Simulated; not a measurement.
# 1 ML Cr on Rh(111), hcp site, 2 substrate layers: which magnetic order is lowest, part 2 of 2

Does 1 ML Cr on Rh(111), hcp site, 2 substrate layers prefer parallel or opposed moments?

Plane-wave spin-polarised DFT; first run at PBE; each input names its own settings.

So far: Set-up; A first, coarse relaxation; Relaxing the structure.

In doubt: couplings from runs with rigid moments are approximate, which bears on exchange couplings and what follows from them.

### Step 4. Run 1 (ferro +)

Level of this step: PBE; plane-wave spin-polarised DFT, collinear, PAW, self-consistent single point; PAW set soft_1.

The first start has every moment pointing the same way.

Input file input.yaml:

```yaml
crystal:
  lattice:
    - [2.68396507, 2.9e-07, 0.0]
    - [-1.34198279, 2.32438179, 0.0]
    - [0.0, 0.0, 18.30653]
  atoms:
    - { symbol: Rh, position: [0.0, 0.0, 0.38269614] }
    - { symbol: Rh, position: [0.66666667, 0.33333333, 0.50608614] }
    - { symbol: Cr, position: [0.0, 0.0, 0.61330371], spin: 2.5 }
magnetization:
  spin_polarized: true
kpoints:
  mp_grid: { grid: [16, 16, 1] }
hamiltonian:
  xc: pbe
  pseudopotentials: { kind: paw, paw: { folder: soft_1 } }
scf:
  occupations: { method: fermi_dirac, width: 0.1 }
checkpoint:
  write: ground.run
  compress: false
  write_wavefunctions: false
  write_every: 100000
```

Command:

```sh
$ dft run input.yaml --threads 4 --pin off --max-ram 8192MiB --backend cpu --events-out ev --progress --plain --runs-dir out
```

Numbers of over 12 decimals in the logs are rounded to 6 here.

Output:

```text
[...]
Crystal: 3 atoms, lattice volume = 114.206 Å³
Basis set: ecut = 420 eV, 2275 PW (Γ)
Bands: 31, of which v1, the nominal top of the filled ones, is band 24 counted from 1 (23 counted from 0)
Symmetry: 6 space group operations
[...]
k-points: 30 of 256 (time reversal used)
[...]
Starting moments: Σ|m| = 2.5 μB on 1 of 3 sites
[...]
SCF iter   1: F=—  HF=-16184.368107 eV  |F-HF|=—  |Δ(HF+E_count)|=         —  Δρ=8.24e-2 (↑8.24e-2 ↓3.78e-2)  dr2=8.37e0  dr2_m=2.58e0  M=0.546 μB ∫|m|=0.689 μB  β_m=0.30  ethr=3.10e-3  ⟨swp⟩=7.9  Hψ=8765  notcnv=0
[...]
SCF iter  32: F=-16181.632735 eV  HF=-16181.632735 eV  |F-HF|=4.53e-8  |Δ(HF+E_count)|=   2.38e-7  Δρ=6.62e-6 (↑5.65e-6 ↓6.62e-6)  dr2=6.45e-8  dr2_m=3.59e-8  M=-0.304 μB ∫|m|=0.350 μB  ethr=5.37e-11  ⟨swp⟩=1.0  Hψ=6341  notcnv=0
[...]
iteration 32: the SCF's residuals had fallen too slowly under its mixing. It goes on by minimising its free energy, and can end on another state than longer mixing would; under `scf.algorithm: density_mixing` no SCF does so, but by `scf.convergence.dm_fallback`
SCF iter  33: F=—  HF=-16181.632735 eV  |F-HF|=—  |Δ(HF+E_count)|=   1.75e-7  Δρ=3.75e-6 (↑3.75e-6 ↓2.43e-6)  dr2=1.04e-7  dr2_m=8.43e-9  M=-0.302 μB ∫|m|=0.348 μB  ethr=5.37e-11  ⟨swp⟩=3.0  Hψ=11346  notcnv=0
[...]
SCF iter  36: F=-16181.632735 eV  HF=-16181.632735 eV  |F-HF|=1.20e-10  |Δ(HF+E_count)|=  3.64e-11  Δρ=1.08e-7 (↑1.08e-7 ↓1.01e-7)  dr2=1.46e-10  dr2_m=2.13e-12  M=-0.300 μB ∫|m|=0.345 μB  ethr=1.00e-12  ⟨swp⟩=1.3  Hψ=6015  notcnv=0
SCF 1 converged in 36 iterations: F = -16181.632735 eV  dr2 = 1.46e-10
[...]
Starting moments: Σ|m| = 9 μB on 3 of 3 sites
SCF iter   1: F=—  HF=-16181.433212 eV  |F-HF|=—  |Δ(HF+E_count)|=         —  Δρ=1.28e-1 (↑1.28e-1 ↓7.13e-2)  dr2=1.88e1  dr2_m=9.41e0  M=1.229 μB ∫|m|=4.792 μB  β_m=0.30  ethr=3.10e-3  ⟨swp⟩=8.1  Hψ=8850  notcnv=0
[...]
SCF iter  10: F=—  HF=-16181.355419 eV  |F-HF|=—  |Δ(HF+E_count)|=   2.52e-2  Δρ=1.35e-2 (↑1.35e-2 ↓1.21e-2)  dr2=5.19e-3  dr2_m=1.70e-1  M=1.151 μB ∫|m|=3.698 μB  β_m=0.30  ethr=4.70e-6  ⟨swp⟩=2.6  Hψ=3571  notcnv=0  defer=2
[...]
spin-set hold released at iteration 10 (site moments contracting): the magnetisation degrees of freedom join the quasi-Newton model from the next iteration; the mixer history was flushed
SCF iter  11: F=—  HF=-16181.376728 eV  |F-HF|=—  |Δ(HF+E_count)|=   2.13e-2  Δρ=1.21e-2 (↑1.21e-2 ↓1.11e-2)  dr2=4.71e-3  dr2_m=1.41e-1  M=1.089 μB ∫|m|=3.568 μB  β_m=0.24  ethr=4.70e-6  ⟨swp⟩=2.0  Hψ=2932  notcnv=0  defer=2
[...]
SCF iter  35: F=-16181.632735 eV  HF=-16181.632735 eV  |F-HF|=2.98e-10  |Δ(HF+E_count)|=  2.49e-10  Δρ=3.27e-7 (↑2.74e-7 ↓3.27e-7)  dr2=3.39e-10  dr2_m=6.02e-11  M=-0.300 μB ∫|m|=0.345 μB  ethr=1.69e-12  ⟨swp⟩=1.0  Hψ=5297  notcnv=0
SCF 2 converged in 35 iterations: F = -16181.632735 eV  dr2 = 3.39e-10
at 11 of the mixer's solves, the last at iteration 30, it left a direction of its history that read negative out of its fit and stepped the other way along it
SCF converged after 36 iterations
Stability not told: the lowest value that the SCF's own minimisation read on its close, 6.1e-2 (residual 7.5e-4), is positive but too near zero to vouch for directions that it does not look along, and a probe of this close did not settle it: no lower mode is shown, and none is ruled out
Magnetization: -0.3001 μB (23.8499 up, 24.1501 down)
Absolute magnetization: 0.3451 μB (∫|ρ↑−ρ↓|, with the PAW one-centre terms)
[...]
Per-site moments (μB) at R_I (Å): [(-0.247036, 1.107136), (-0.054995, 1.031558), (0.015649, 1.031558)]
Free energy (F): -16181.632735 eV
[...]
Internal energy: -16181.461604 eV  (E = F + TS)
E sigma→0 (E₀):  -16181.547169 eV
Entropy (-TS):   -0.171131 eV (-57.044 meV/atom)
Fermi energy:    4.083871 eV
[...]
--- Band table (eV; the first three rows and the last of 60) ---
  k-point 0 ↑: bands = [... 20 lower, 2.6989, 2.6989, 3.1652, 3.8431, 4.0688, 4.0688, 4.5628, 4.5628, ... 3 higher]
  k-point 1 ↑: bands = [... 20 lower, 2.6022, 2.7022, 3.2151, 3.6672, 4.0565, 4.0832, 4.3445, 4.5750, ... 3 higher]
  k-point 2 ↑: bands = [... 20 lower, 2.4362, 2.7512, 3.1049, 3.5128, 3.8310, 4.1221, 4.2533, 4.6299, ... 3 higher]
  k-point 29 ↓: bands = [... 20 lower, 2.6370, 3.4430, 3.4940, 3.9349, 4.7907, 4.9732, 5.2926, 10.0618, ... 3 higher]
```

The job ended after 2.2 min (4 threads of Arm Neoverse N1, shared host; peak memory 0.74 GiB; 8.5 min of CPU time).

Site moment by atom:

| atom | site moment (μB) |
| --- | --- |
| Rh1 | -0.247 |
| Rh2 | -0.055 |
| Cr3 | 0.016 |

The run ends ferromagnetic, with moments up to 0.247 μB; some typed moments fell under 0.15 μB.

### Step 5. Order 2, typed as antiferro q=(0,1/2,0) +−

Wavevectors q are in fractions of the reciprocal vectors of the first cell as typed.

Now an order with opposed moments, at the same cutoff and smearing.

This order needs a doubled cell of 6 atoms.

input.yaml, the sections that differ from step 4:

```yaml
crystal:
  lattice:
    - [2.68396507, 2.9e-07, 0.0]
    - [-2.68396558, 4.64876358, 0.0]
    - [0.0, 0.0, 18.30653]
  atoms:
    - { symbol: Rh, position: [0.0, 0.0, 0.38269614] }
    - { symbol: Rh, position: [0.0, 0.5, 0.38269614] }
    - { symbol: Rh, position: [0.66666667, 0.166666665, 0.50608614] }
    - { symbol: Rh, position: [0.66666667, 0.666666665, 0.50608614] }
    - { symbol: Cr, position: [0.0, 0.0, 0.61330371], spin: 2.5 }
    - { symbol: Cr, position: [0.0, 0.5, 0.61330371], spin: -2.5 }
kpoints:
  mp_grid: { grid: [16, 8, 1] }
# magnetization, hamiltonian, scf, checkpoint: as in step 4
```

Output:

```text
[...]
Crystal: 6 atoms, lattice volume = 228.413 Å³
Basis set: ecut = 420 eV, 4491 PW (Γ)
Bands: 61, of which v1, the nominal top of the filled ones, is band 48 counted from 1 (47 counted from 0)
Symmetry: 2 space group operations
[...]
k-points: 41 of 128 (time reversal used)
[...]
Starting moments: Σ|m| = 5 μB on 2 of 6 sites
Starting magnetic order: antiferromagnet; a translation exchanges its spin sublattices: spin-degenerate at every k-point
[...]
SCF iter   1: F=—  HF=-32368.448617 eV  |F-HF|=—  |Δ(HF+E_count)|=         —  Δρ=5.47e-2 (↑5.47e-2 ↓5.47e-2)  dr2=1.68e1  dr2_m=2.85e0  M=0.000 μB ∫|m|=2.083 μB  β_m=0.30  ethr=3.10e-3  ⟨swp⟩=8.5  Hψ=11331  notcnv=0  defer=3
[...]
SCF iter  13: F=-32363.420508 eV  HF=-32363.420508 eV  |F-HF|=4.28e-9  |Δ(HF+E_count)|=   3.02e-8  Δρ=3.12e-6 (↑3.12e-6 ↓3.12e-6)  dr2=1.96e-8  dr2_m=1.84e-8  M=0.000 μB ∫|m|=5.008 μB  ethr=1.04e-10  ⟨swp⟩=1.2  Hψ=6803  notcnv=0
SCF 1 converged in 13 iterations: F = -32363.420508 eV  dr2 = 1.96e-8
[...]
the translation (0, 0.5, 0) carries every atom to within crystal.symmetry.tolerance of an atom of its element with the starting moment reversed, but both spin channels are solved: the run starts from a saved state that isn't shown to keep it, or this solve from the single point that its walk made first
[...]
SCF iter   3: F=—  HF=-32363.422356 eV  |F-HF|=—  |Δ(HF+E_count)|=   2.00e-1  Δρ=1.59e-3 (↑1.59e-3 ↓1.59e-3)  dr2=1.25e-1  dr2_m=6.73e-4  M=-0.001 μB ∫|m|=5.054 μB  ethr=1.04e-6  ⟨swp⟩=1.0  Hψ=13988  notcnv=0
an SCF towards the filling of the open d shells in which the orbitals that avoid the neighbouring atoms hold both spins ahead of the others, with the run's symmetry operations kept and the antiferromagnet's anti-translation given up, reached no lower state that the run goes on to. This is no proof of a minimum
SCF converged after 13 iterations
Magnetization: 0.0000 μB (48.0000 up, 48.0000 down)
Absolute magnetization: 5.0396 μB (∫|ρ↑−ρ↓|, with the PAW one-centre terms)
[...]
Per-site moments (μB) at R_I (Å): [(0.015569, 1.107136), (-0.015569, 1.107136), (-0.010787, 1.031558), (0.010787, 1.031558), (2.078343, 1.031558), (-2.078343, 1.031558)]
Free energy (F): -32363.420508 eV
[...]
Internal energy: -32363.056721 eV  (E = F + TS)
E sigma→0 (E₀):  -32363.238614 eV
Entropy (-TS):   -0.363787 eV (-60.631 meV/atom)
Fermi energy:    4.113724 eV
[...]
```

It took 2.4 min on 4 threads; peak memory 2.6 GiB.

Site moment by atom:

| atom | site moment (μB) |
| --- | --- |
| Rh1 | 0.02 |
| Rh2 | -0.02 |
| Rh3 | -0.01 |
| Rh4 | 0.01 |
| Cr5 | 2.08 |
| Cr6 | -2.08 |

The run ends antiferromagnetic, with moments up to 2.08 μB, 25.8 meV an atom below the first run in free energy.

### Step 6. Ranking

Lowest of the starts tried; no proof of the ground state; «order kept» is no where a typed moment turned over or fell under 0.15 μB. Ranking, by row:

| typed order | final state | order kept | energy over the lowest (meV an atom) | energy (meV a magnetic atom) | largest moment (μB) | net moment (μB a cell) | atoms |
| --- | --- | --- | --- | --- | --- | --- | --- |
| antiferro q=(0,1/2,0) +- | antiferromagnetic | yes | 0 | 0 | 2.078 | 0 | 6 |
| ferro + | ferromagnetic | no | 25.84 | 77.52 | 0.247 | -0.3 | 3 |

### Step 7. Results

```json
{
 "lowest state found": "antiferromagnetic (typed antiferro q=(0,1/2,0) +−)",
 "largest site moment in that state": "2.08 μB",
 "net moment a cell in that state": "0 μB",
 "next state": "ferromagnetic, 77.5 meV a magnetic atom higher"
}
```

Of the runs that finished, the antiferromagnetic state from the start «antiferro q=(0,1/2,0) +−» lies lowest, with moments up to 2.08 μB, 78 meV a magnetic atom below the next, a ferromagnetic state. 1 of 2 starts lost or turned typed moments, so their energies belong to the state reached, not the one typed. A coupling run on the lowest state with moments reads a negative rotation (-8.5 meV a cell at q = (0.21, -0.21, 0.00) of its cell, a point of a coarse mesh), so another order, collinear or not, may lie lower; for orders in the ranking the self-consistent energies outweigh this reading.

**Limits.** Only free energies at a smearing of 0.1 eV are compared; with states at the Fermi level the differences shift at zero width. Only 2 distinct collinear end states were compared; further patterns, canted and longer-period orders are not in the ranking.

[Logs and program files are shortened in this print: banners, set-up blocks, solver, clock and traceback lines can be left out without a mark of their own.]

[Logs are printed without paths, hosts, clocks, repeated set-up lines and the standing remarks that a program may print on its own settings, such as how far it seeks lower states.]

[Hosts, paths, dates, database ids (printed as entryN), source tags and the programs' standing remarks are cut or masked in the printed files.]

[Where a cell is said to come from a database of computed structures, the database is the Materials Project.]
